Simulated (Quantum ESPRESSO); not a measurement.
Records of electronic-structure calculations.

```xyz
4
Lattice="4.000 0.000 0.000 0.000 4.000 0.000 0.000 0.000 3.670" Properties=species:S:1:pos:R:3 pbc="T T T" subject="Fixed-spin-moment curve of MnPt" method="PBE; plane waves with GBRV 1.5 PBE potentials, no spin-orbit coupling (and 1 further level or step)" program="Quantum ESPRESSO 7.5" settings_of_one_run="GBRV 1.5 PBE, potential files Pt: pt_pbe_v1.4.uspp.F.UPF, Mn: mn_pbe_v1.5.uspp.F.UPF, cutoff 544.23 eV, 8×8×8 k-mesh, 44 bands, fermi-dirac occupations, smearing width 0.05 eV, collinear spin, SCF threshold 8.00e-9, starting moments 3.5 3.5 0 0 μB" cost="11 runs, 10 min in all on 4 MPI ranks of Arm Neoverse V2, shared host (the runs of this entry)" notes="The run is spin-polarised, with a total moment of 8.39 μB a cell (absolute 8.60). All runs start parallel; opposed orders may lie lower." moment_of_the_free_run="8.39 μB a cell" energy_at_zero_total_moment="1938 meV a cell over the lowest" delta_e_delta_m2_from_the_lowest_point_to_8p81_and_to_7p55_mu_b="227 and 146 meV/μB²"
Mn    0.000    0.000    0.000
Mn    2.000    2.000    0.000
Pt    2.000    0.000    1.835
Pt    0.000    2.000    1.835
```

[Logs and program files are shortened in this print: banners, set-up blocks, solver, clock and traceback lines can be left out without a mark of their own.]

[Logs are printed without paths, hosts, clocks, repeated set-up lines and the standing remarks that a program may print on its own settings, such as how far it seeks lower states.]

[Hosts, paths, dates, database ids (printed as entryN), source tags and the programs' standing remarks are cut or masked in the printed files.]

[Where a cell is said to come from a database of computed structures, the database is the Materials Project.]
